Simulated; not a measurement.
# PN (built on the sites of a database entry of SbAs): a soft mode frozen in, part 2 of 3

Aim: this structure of PN (built on the sites of a database entry of SbAs) is to be tested for unstable modes, and one is followed downhill.

DFT PBEsol, scalar-relativistic, plane waves, PAW.

So far, highest frequency on the path or at a solved wavevector (cm⁻¹): step 2 (phonons on a q mesh) 512. Also lowest frequency on the path (cm⁻¹): step 2 -545.

The structure was built from a prototype and need not be the compound's stable phase.

## 3. The mode frozen in, largest atomic shift 0 Å

The mode followed lies at q = (0, -0.5, -0.5) with frequency 469.3i cm⁻¹ and is 2-fold degenerate, one of the unstable modes though not the softest. At small amplitude the distorted cell has space group no. 11 by a symmetry search on the positions. The undistorted cell that holds it gives the zero of energy on the same k mesh.

System of this step: PN (built on the sites of a database entry of SbAs). It takes space group Fm-3m (No. 225, cubic). Conventional cell: a = 4.308 Å, b = 4.308 Å, c = 4.308 Å, α = 90.00°, β = 90.00°, γ = 90.00°. P has 6 N at 2.15 Å nearest. N has 6 P at 2.15 Å nearest. Farther neighbours and most contacts between anions are not listed.

input.yaml

```yaml
crystal:
  lattice:
    - [-1.5230062315, -0.8793080578, -2.4870027869]
    - [1.5230062315, -2.6379241733, 0.0]
    - [-3.0460124631, -1.7586161155, 2.4870027869]
  atoms:
    - { symbol: P, position: [0.5, 0.5, 0.0] }
    - { symbol: P, position: [0.0, 0.0, 0.5] }
    - { symbol: "N", position: [0.5, 0.5, 0.5] }
    - { symbol: "N", position: [0.0, 0.0, 0.0] }
kpoints:
  mp_grid: { grid: [10, 10, 8] }
hamiltonian:
  xc: pbesol
scf:
  occupations: { method: gaussian, width: 0.02 }
output:
  forces: true
  stress: true
  eigenvalues: true
```

Started as:

```
$ dft run input.yaml --threads 4 --pin off --max-ram 7168MiB --backend cpu --events-out ev --progress --plain --runs-dir out
```

Numbers of over 12 decimals in the logs are rounded to 6 here.

Output:

```text
[...]
Crystal: 4 atoms, lattice volume = 39.967 Å³
Basis set: ecut = 420 eV, 775 PW (Γ), exchange–correlation on 48×48×60 points (8 copies of the dense FFT grid, shifted against one another)
Bands: 14, of which v1, the nominal top of the filled ones, is band 10 counted from 1 (9 counted from 0)
Symmetry: 8 space group operations
[...]
--- Band table (eV; the first three rows and the last of 252) ---
  k-point 0: bands = [... 6 lower, 8.1305, 8.8838, 8.8840, 8.8876, 14.8612, 17.9049, 17.9049, 17.9068]
  k-point 1: bands = [... 6 lower, 7.1652, 8.7254, 8.7257, 9.9373, 14.9770, 16.9143, 17.8258, 17.8258]
  k-point 2: bands = [... 6 lower, 6.2827, 8.3074, 8.3076, 11.2332, 14.9902, 15.3228, 17.7699, 17.7699]
  k-point 251: bands = [... 6 lower, 3.5373, 3.5373, 11.4356, 11.4356, 13.9892, 13.9892, 18.2529, 18.2529]
[key lines of the parts left out:]
SCF converged after 6 iterations
Free energy (F): -2233.299836 eV
Fermi energy:    12.798823 eV
P = ⅓ Tr σ = -0.0799 GPa (-0.799 kbar)
```

It took 2.1 s on 4 threads of Arm Neoverse V1, shared host; peak memory 0.4 GiB; 7.7 s of CPU time.

Numbers from this step:

```
pressure                         : -0.07991 GPa
gap on the k-mesh                : 0 eV
energy from the undistorted cell : 0 meV/atom
```

The run ends at a pressure of -0.08 GPa.

## 4. The mode frozen in, largest atomic shift 0.32 Å

The atoms are moved along the unstable eigenvector, the largest shift by 0.32 Å, with the cell fixed.

input.yaml

```yaml
crystal:
  lattice:
    - [-1.5230062315, -0.8793080578, -2.4870027869]
    - [1.5230062315, -2.6379241733, 0.0]
    - [-3.0460124631, -1.7586161155, 2.4870027869]
  atoms:
    - { symbol: P, position: [0.4493434006, 0.4801333405, 6.4942e-05] }
    - { symbol: P, position: [0.0506565994, 0.0198666595, 0.499935058] }
    - { symbol: "N", position: [0.4021960105, 0.4616429889, 0.4998609773] }
    - { symbol: "N", position: [0.0978039895, 0.0383570111, 0.0001390227] }
kpoints:
  mp_grid: { grid: [10, 10, 8] }
hamiltonian:
  xc: pbesol
scf:
  occupations: { method: gaussian, width: 0.02 }
output:
  forces: true
  stress: true
  eigenvalues: true
  write_density: true
  write_potential: true
  elf: true
  volumetric_format: npy
```

Output:

```text
[...]
Crystal: 4 atoms, lattice volume = 39.967 Å³
Basis set: ecut = 420 eV, 775 PW (Γ), exchange–correlation on 48×48×60 points (8 copies of the dense FFT grid, shifted against one another)
Bands: 14, of which v1, the nominal top of the filled ones, is band 10 counted from 1 (9 counted from 0)
Symmetry: 2 space group operations
[...]
k-points: 404 of 800
[...]
--- Band table (eV; the first three rows and the last of 404) ---
  k-point 0: bands = [... 6 lower, 7.4540, 8.6752, 8.9170, 9.2405, 13.3980, 14.9722, 16.9835, 17.8706]
  k-point 1: bands = [... 6 lower, 7.3212, 7.7604, 8.8676, 10.1956, 13.2862, 14.8087, 16.1407, 17.8268]
  k-point 2: bands = [... 6 lower, 7.0019, 7.1901, 8.7206, 11.0376, 13.1054, 14.4591, 14.6861, 17.5207]
  k-point 403: bands = [... 6 lower, 5.2462, 5.2531, 10.0967, 10.1019, 13.7771, 13.7822, 18.4665, 18.4730]
[key lines of the parts left out:]
SCF converged after 6 iterations
Free energy (F): -2234.263921 eV
Fermi energy:    12.543858 eV
P = ⅓ Tr σ = 12.4050 GPa (124.050 kbar)
```

Run time: 4.7 s. Hardware: 4 threads; peak memory 0.48 GiB; 18 s of CPU time.

Numbers from this step:

```yaml
pressure: 12.41 GPa
energy_from_the_undistorted_cell: -241.0 meV/atom
```

The energy, extrapolated to zero smearing, is -241.03 meV/atom against the undistorted cell.

The run ends at a pressure of 12.41 GPa, with forces up to 0.87 eV/Å.

## 5. Energy along the mode, all amplitudes (two of the runs are shown above)

An imaginary frequency means negative curvature, so the energy should fall and then rise again as anharmonic terms take over.

Numbers from this step:

```
depth at the lowest point sampled  : 241.0 meV/atom
largest atomic shift at that point : 0.32 Å
```

Energy from the parent against largest atomic shift:

```csv
largest atomic shift (Å),energy from the parent (meV/atom)
0.000,0
0.040,-7.07
0.080,-28.0
0.140,-80.3
0.220,-170
0.320,-241
0.450,-99.1
0.600,824
```

Displacement at unit largest shift by atom:

```csv
atom,x (Å),y (Å),z (Å),size
P1,0.15,0.30,0.39,0.52
P2,-0.15,-0.30,-0.39,0.52
N3,0.28,0.59,0.76,1.00
N4,-0.28,-0.59,-0.76,1.00
```

The lowest of the steps tried is at 0.32 Å, 241 meV/atom below the parent; the bottom of the well need not coincide with a step.

## 6. Relaxation from the frozen mode

Starting from the lowest point found, all atoms and the cell are let go, so that strain and other modes of the same symmetry can join in.

input.yaml: that of step 4 with these lines changed.

```diff
@@ -20,5 +20,6 @@
   eigenvalues: true
-  write_density: true
-  write_potential: true
-  elf: true
-  volumetric_format: npy
+relax:
+  adjacent_minimum: "off"
+  f_tol: 0.002
+  max_steps: 120
+  cell: { stress_tol: 0.03 }
```

Output:

```text
[...]
Crystal: 4 atoms, lattice volume = 39.967 Å³
Basis set: ecut = 420 eV, 775 PW (Γ), exchange–correlation on 48×48×60 points (8 copies of the dense FFT grid, shifted against one another)
Bands: 14, of which v1, the nominal top of the filled ones, is band 10 counted from 1 (9 counted from 0)
Symmetry: 2 space group operations
[...]
k-points: 404 of 800
[...]
SCF iter   1: F=—  HF=-2234.265676 eV  |F-HF|=—  |Δ(HF+E_count)|=         —  Δρ=5.82e-3  dr2=7.40e-3  ethr=1.77e-3  ⟨swp⟩=6.1  Hψ=37391  notcnv=0
[...]
SCF iter   6: F=-2234.263921 eV  HF=-2234.263921 eV  |F-HF|=5.17e-8  |Δ(HF+E_count)|=   1.33e-8  Δρ=8.90e-6  dr2=6.47e-8  ethr=5.00e-10  ⟨swp⟩=5.2  Hψ=24168  notcnv=0
SCF 1 converged in 6 iterations: F = -2234.263921 eV  dr2 = 6.47e-8
[...]
relax step   1: F+E_penalty+E_count = -2234.26392098 eV  Δ(F+E_penalty+E_count) = +0.000e0 eV  max|allowed force component| = 6.075e-1 eV/Å  Δτ_max = 0.0000 Å  P = +12.405 GPa  Ω = 39.967 Å³  (6 SCF iters, dr2 threshold 1.00e-7 eV, accepted)
Crystal: 4 atoms, lattice volume = 42.087 Å³
Basis set: ecut = 420 eV, 827 PW (Γ), exchange–correlation on 48×48×60 points (8 copies of the dense FFT grid, shifted against one another)
[...]
SCF iter   6: F=-2234.617493 eV  HF=-2234.617493 eV  |F-HF|=4.50e-8  |Δ(HF+E_count)|=   1.35e-8  Δρ=9.37e-6  dr2=6.05e-8  ethr=1.03e-9  ⟨swp⟩=3.3  Hψ=25098  notcnv=0
SCF 2 converged in 6 iterations: F = -2234.617493 eV  dr2 = 6.05e-8
[...]
relax step   2: F+E_penalty+E_count = -2234.61749285 eV  Δ(F+E_penalty+E_count) = -3.536e-1 eV  max|allowed force component| = 7.637e-1 eV/Å  Δτ_max = 0.0613 Å  P = +2.555 GPa  Ω = 42.087 Å³  energy of the carried Pulay correction = -6.023e-3 eV  (6 SCF iters, dr2 threshold 4.00e-7 eV, accepted)
Crystal: 4 atoms, lattice volume = 43.452 Å³
Basis set: ecut = 420 eV, 859 PW (Γ), exchange–correlation on 48×48×60 points (8 copies of the dense FFT grid, shifted against one another)
[...]
SCF iter   6: F=-2235.003293 eV  HF=-2235.003293 eV  |F-HF|=2.84e-9  |Δ(HF+E_count)|=   2.17e-7  Δρ=1.55e-5  dr2=8.65e-8  ethr=2.00e-9  ⟨swp⟩=6.6  Hψ=28365  notcnv=0
SCF 3 converged in 6 iterations: F = -2235.003293 eV  dr2 = 8.65e-8
[...]
relax step   3: F+E_penalty+E_count = -2235.00329344 eV  Δ(F+E_penalty+E_count) = -3.858e-1 eV  max|allowed force component| = 8.068e-1 eV/Å  Δτ_max = 0.0977 Å  P = -4.362 GPa  Ω = 43.452 Å³  energy of the carried Pulay correction = -9.740e-3 eV  (6 SCF iters, dr2 threshold 4.00e-7 eV, accepted)
[... from here on, the SCF cycles and remarks between the steps are left out ...]
relax step   4: F+E_penalty+E_count = -2235.40556409 eV  Δ(F+E_penalty+E_count) = -4.023e-1 eV  max|allowed force component| = 6.830e-1 eV/Å  Δτ_max = 0.0835 Å  P = -7.349 GPa  Ω = 43.970 Å³  energy of the carried Pulay correction = -1.112e-2 eV  (6 SCF iters, dr2 threshold 4.00e-7 eV, accepted)
relax step   5: F+E_penalty+E_count = -2235.82526969 eV  Δ(F+E_penalty+E_count) = -4.197e-1 eV  max|allowed force component| = 7.967e-1 eV/Å  Δτ_max = 0.0712 Å  P = -5.767 GPa  Ω = 43.408 Å³  energy of the carried Pulay correction = -9.623e-3 eV  (6 SCF iters, dr2 threshold 4.00e-7 eV, accepted)
relax step   6: F+E_penalty+E_count = -2236.09008798 eV  Δ(F+E_penalty+E_count) = -2.648e-1 eV  max|allowed force component| = 3.721e-1 eV/Å  Δτ_max = 0.0318 Å  P = -2.116 GPa  Ω = 42.119 Å³  energy of the carried Pulay correction = -6.112e-3 eV  (6 SCF iters, dr2 threshold 4.00e-7 eV, accepted)
relax step   7: F+E_penalty+E_count = -2236.18966602 eV  Δ(F+E_penalty+E_count) = -9.958e-2 eV  max|allowed force component| = 3.479e-1 eV/Å  Δτ_max = 0.0441 Å  P = -2.319 GPa  Ω = 41.844 Å³  energy of the carried Pulay correction = -5.350e-3 eV  (6 SCF iters, dr2 threshold 4.00e-7 eV, accepted)
relax step   8: F+E_penalty+E_count = -2236.23591048 eV  Δ(F+E_penalty+E_count) = -4.624e-2 eV  max|allowed force component| = 2.342e-1 eV/Å  Δτ_max = 0.0471 Å  P = +1.283 GPa  Ω = 40.993 Å³  energy of the carried Pulay correction = -2.955e-3 eV  (6 SCF iters, dr2 threshold 4.00e-7 eV, accepted)
relax step   9: F+E_penalty+E_count = -2236.23418166 eV  Δ(F+E_penalty+E_count) = +1.729e-3 eV  max|allowed force component| = 2.235e-1 eV/Å  Δτ_max = 0.0520 Å  P = -0.720 GPa  Ω = 40.650 Å³  energy of the carried Pulay correction = -1.975e-3 eV  (6 SCF iters, dr2 threshold 4.00e-7 eV, rejected (line search))
relax step  10: F+E_penalty+E_count = -2236.25132636 eV  Δ(F+E_penalty+E_count) = -1.542e-2 eV  max|allowed force component| = 5.415e-2 eV/Å  Δτ_max = 0.0295 Å  P = -0.186 GPa  Ω = 41.067 Å³  energy of the carried Pulay correction = -3.166e-3 eV  (8 SCF iters, accepted)
relax step  11: F+E_penalty+E_count = -2236.25184323 eV  Δ(F+E_penalty+E_count) = -5.169e-4 eV  max|allowed force component| = 1.490e-2 eV/Å  Δτ_max = 0.0045 Å  P = -0.024 GPa  Ω = 41.056 Å³  energy of the carried Pulay correction = -3.135e-3 eV  (6 SCF iters, dr2 threshold 4.00e-7 eV, accepted)
relax step  12: F+E_penalty+E_count = -2236.25188776 eV  Δ(F+E_penalty+E_count) = -4.453e-5 eV  max|allowed force component| = 2.888e-3 eV/Å  Δτ_max = 0.0009 Å  P = +0.002 GPa  Ω = 41.052 Å³  energy of the carried Pulay correction = -3.122e-3 eV  (6 SCF iters, dr2 threshold 4.65e-8 eV, accepted)
relax step  13: F+E_penalty+E_count = -2236.25189640 eV  Δ(F+E_penalty+E_count) = -8.639e-6 eV  max|allowed force component| = 2.071e-4 eV/Å  Δτ_max = 0.0002 Å  P = -0.000 GPa  Ω = 41.049 Å³  energy of the carried Pulay correction = -3.115e-3 eV  (6 SCF iters, dr2 threshold 3.52e-9 eV, accepted)
relax step  14: F+E_penalty+E_count = -2236.35889919 eV  Δ(F+E_penalty+E_count) = -1.070e-1 eV  max|allowed force component| = 9.983e-3 eV/Å  Δτ_max = 0.0000 Å  P = +2.722 GPa  Ω = 41.049 Å³  stress off target by 5.31e0 GPa  SCF on the basis re-selected at this cell (its energy is not comparable with the rows above)  (7 SCF iters)
relax step  15: F+E_penalty+E_count = -2236.38661272 eV  Δ(F+E_penalty+E_count) = -2.771e-2 eV  max|allowed force component| = 2.577e-2 eV/Å  Δτ_max = 0.0153 Å  P = +0.754 GPa  Ω = 42.428 Å³  energy of the carried Pulay correction = -4.874e-3 eV  (6 SCF iters, dr2 threshold 4.00e-7 eV, accepted)
relax step  16: F+E_penalty+E_count = -2236.38783446 eV  Δ(F+E_penalty+E_count) = -1.222e-3 eV  max|allowed force component| = 1.094e-2 eV/Å  Δτ_max = 0.0057 Å  P = -0.017 GPa  Ω = 43.110 Å³  energy of the carried Pulay correction = -7.767e-3 eV  (6 SCF iters, dr2 threshold 4.00e-7 eV, accepted)
relax step  17: F+E_penalty+E_count = -2236.38804581 eV  Δ(F+E_penalty+E_count) = -2.114e-4 eV  max|allowed force component| = 1.160e-2 eV/Å  Δτ_max = 0.0026 Å  P = -0.035 GPa  Ω = 43.087 Å³  energy of the carried Pulay correction = -7.658e-3 eV  (6 SCF iters, dr2 threshold 7.95e-8 eV, accepted)
relax step  18: F+E_penalty+E_count = -2236.38808315 eV  Δ(F+E_penalty+E_count) = -3.734e-5 eV  max|allowed force component| = 4.100e-3 eV/Å  Δτ_max = 0.0017 Å  P = +0.006 GPa  Ω = 43.084 Å³  energy of the carried Pulay correction = -7.640e-3 eV  (6 SCF iters, dr2 threshold 1.85e-8 eV, accepted)
relax step  19: F+E_penalty+E_count = -2236.38806721 eV  Δ(F+E_penalty+E_count) = +1.594e-5 eV  max|allowed force component| = 6.696e-4 eV/Å  Δτ_max = 0.0004 Å  P = +0.003 GPa  Ω = 43.088 Å³  energy of the carried Pulay correction = -7.660e-3 eV  (6 SCF iters, dr2 threshold 3.92e-9 eV, accepted)
relax step  20: F+E_penalty+E_count = -2236.39883248 eV  Δ(F+E_penalty+E_count) = -1.077e-2 eV  max|allowed force component| = 1.619e-3 eV/Å  Δτ_max = 0.0000 Å  P = +0.131 GPa  Ω = 43.088 Å³  stress off target by 4.35e-1 GPa  SCF on the basis re-selected at this cell (its energy is not comparable with the rows above)  (6 SCF iters)
relax step  21: F+E_penalty+E_count = -2236.39877548 eV  Δ(F+E_penalty+E_count) = +5.700e-5 eV  max|allowed force component| = 6.888e-3 eV/Å  Δτ_max = 0.0042 Å  P = +0.141 GPa  Ω = 43.251 Å³  energy of the carried Pulay correction = -4.949e-4 eV  (6 SCF iters, dr2 threshold 4.00e-7 eV, accepted)
relax step  22: F+E_penalty+E_count = -2236.39862995 eV  Δ(F+E_penalty+E_count) = +1.455e-4 eV  max|allowed force component| = 2.665e-4 eV/Å  Δτ_max = 0.0003 Å  P = +0.003 GPa  Ω = 43.306 Å³  energy of the carried Pulay correction = -6.673e-4 eV  (6 SCF iters, dr2 threshold 1.15e-7 eV, accepted)
relax step  23: F+E_penalty+E_count = -2236.39930308 eV  Δ(F+E_penalty+E_count) = -6.731e-4 eV  max|allowed force component| = 2.167e-4 eV/Å  Δτ_max = 0.0000 Å  P = +0.008 GPa  Ω = 43.306 Å³  stress off target by 3.94e-2 GPa  SCF on the basis re-selected at this cell (its energy is not comparable with the rows above)  (8 SCF iters)
relax step  24: F+E_penalty+E_count = -2236.39925483 eV  Δ(F+E_penalty+E_count) = +4.825e-5 eV  max|allowed force component| = 1.118e-3 eV/Å  Δτ_max = 0.0009 Å  P = +0.001 GPa  Ω = 43.325 Å³  energy of the carried Pulay correction = -5.653e-5 eV  (6 SCF iters, dr2 threshold 3.88e-9 eV, accepted)
[...]
SCF iter   8: F=-2236.399334 eV  HF=-2236.399334 eV  |F-HF|=4.55e-13  |Δ(HF+E_count)|=    0.00e0  Δρ=2.87e-10  dr2=1.81e-17  ethr=1.00e-12  ⟨swp⟩=2.8  Hψ=19111  notcnv=0
SCF 25 converged in 8 iterations: F = -2236.399334 eV  dr2 = 1.81e-17
relax step  25: F+E_penalty+E_count = -2236.39933442 eV  Δ(F+E_penalty+E_count) = -7.958e-5 eV  max|allowed force component| = 1.101e-3 eV/Å  Δτ_max = 0.0000 Å  P = +0.002 GPa  Ω = 43.325 Å³  stress off target by 1.26e-2 GPa  SCF on the basis re-selected at this cell (its energy is not comparable with the rows above)  (8 SCF iters)
[...]
SCF converged after 8 iterations
Free energy (F): -2236.399334 eV
[...]
Internal energy: -2236.399260 eV  (E = F + TS)
E sigma→0 (E₀):  -2236.399297 eV
Entropy (-TS):   -0.000075 eV (-0.019 meV/atom)
Fermi energy:    10.050256 eV
[...]
--- Forces (eV/Å), atoms counted from 1 ---
  atom   1  P     -0.00066261    -0.00039565    -0.00110071
  atom   2  P      0.00066261     0.00039565     0.00110071
  atom   3  N     -0.00005078    -0.00000499    -0.00006457
  atom   4  N      0.00005078     0.00000499     0.00006457
  max |Σ_I F_I| component: 0.00e0 eV/Å
--- Stress (GPa, compression-positive) ---
        0.000212      -0.003535       0.008859
       -0.003536       0.000418       0.006437
        0.008858       0.006436       0.004938
  P = ⅓ Tr σ = 0.0019 GPa (0.019 kbar)
--- Band table (eV; the first three rows and the last of 404) ---
  k-point 0: bands = [... 6 lower, 6.6884, 6.7254, 7.4494, 7.5283, 13.1183, 13.7374, 15.5255, 15.5328]
  k-point 1: bands = [... 6 lower, 6.2087, 6.3091, 7.3432, 8.1355, 12.3629, 14.4183, 15.3982, 15.6095]
  k-point 2: bands = [... 6 lower, 5.2859, 5.9492, 6.7462, 9.5889, 11.0951, 15.2701, 15.8838, 15.9634]
  k-point 403: bands = [... 6 lower, 5.7722, 5.7723, 9.0008, 9.0009, 16.2095, 16.2095, 17.2319, 17.2320]
--- Relaxed structure (21 steps of the walk, 20 accepted, 4 SCFs on fresh bases) ---
  F+E_penalty+E_count = -2236.39933442 eV   max|allowed force component| = 1.101e-3 eV/Å   (the final SCF, on the basis selected at the relaxed cell)
  cell:  # Å, volume = 43.3251 Å³
    - [-1.885897, -1.088836, -3.079682]
    - [1.699573, -2.943772, -4.572746982012266e-6]
    - [-2.389468, -1.379572, 1.950988]
  atoms:
    - { symbol: P, position: [0.453948, 0.499998, 2.2279476644126994e-7] }
    - { symbol: P, position: [0.046052, 1.7231302359541646e-6, 0.500000] }
    - { symbol: N, position: [0.248602, 0.500000, 0.500000] }
    - { symbol: N, position: [0.251398, -3.177897147011191e-7, 9.6241252189877e-9] }
```

It took 1.7 min on 4 threads; peak memory 0.53 GiB.

Relaxation path (22 of 25):

```csv
step,energy less that of the first step (eV),largest force component (eV/Å),pressure (GPa),volume (Å³)
1,0.0000,0.6075,12.41,39.97
2,-0.3536,0.7637,2.56,42.09
3,-0.7394,0.8068,-4.36,43.45
4,-1.1416,0.6830,-7.35,43.97
6,-1.8262,0.3721,-2.12,42.12
7,-1.9257,0.3479,-2.32,41.84
8,-1.9720,0.2342,1.28,40.99
9,-1.9703,0.2235,-0.72,40.65
10,-1.9874,0.0542,-0.19,41.07
11,-1.9879,0.0149,-0.02,41.06
12,-1.9880,0.0029,0.00,41.05
14*,-2.0950,0.0100,2.72,41.05
15,-2.1227,0.0258,0.75,42.43
16,-2.1239,0.0109,-0.02,43.11
17,-2.1241,0.0116,-0.04,43.09
18,-2.1242,0.0041,0.01,43.08
19,-2.1241,0.0007,0.00,43.09
20*,-2.1349,0.0016,0.13,43.09
22,-2.1347,0.0003,0.00,43.31
23*,-2.1354,0.0002,0.01,43.31
24,-2.1353,0.0011,0.00,43.33
25*,-2.1354,0.0011,0.00,43.33
```

Relaxation steps marked * repeat the geometry before them on a plane-wave basis chosen anew for their cell, so energy and pressure can jump there. Other such steps can lie between the rows shown. Relaxation step 9 was tried and not accepted.

The run keeps the 2 symmetry operations that it works with, so distortions that break them were not tested.

```csv
cell as run,before,after,change
a (Å),3.046,3.772,+23.8 %
b (Å),3.046,3.399,+11.6 %
c (Å),4.308,3.379,-21.6 %
volume (Å³/atom),9.99,10.83,+8.4 %
```

The atoms that moved most (Å, as changes of fractional coordinates times the final cell):

```csv
atom,dx,dy,dz,length
N3,0.355,0.054,0.473,0.594
N4,-0.355,-0.054,-0.473,0.594
P2,-0.025,0.063,0.014,0.070
P1,0.025,-0.063,-0.014,0.070
```

The relaxed structure:

```xyz
4
Lattice="-1.8859 -1.0888 -3.0797 1.6996 -2.9438 0.0000 -2.3895 -1.3796 1.9510" Properties=species:S:1:pos:R:3 pbc="T T T"
P    -0.0063   -1.9662   -1.3980
P    -1.2816   -0.7399    0.8337
N    -0.8138   -2.4324    0.2099
N    -0.4741   -0.2737   -0.7742
```

Numbers from this step:

```yaml
pressure: 0.001856 GPa
volume_per_atom: 10.83 Å³
```

The distorted start has space group P-1; the relaxation ends in Pmmn.

(Continued in part 3 of 3.)

[Logs are printed without paths, hosts, clocks, repeated set-up lines and the standing remarks that a program may print on its own settings, such as how far it seeks lower states.]

[Hosts, paths, dates, database ids (printed as entryN), source tags and the programs' standing remarks are cut or masked in the printed files.]
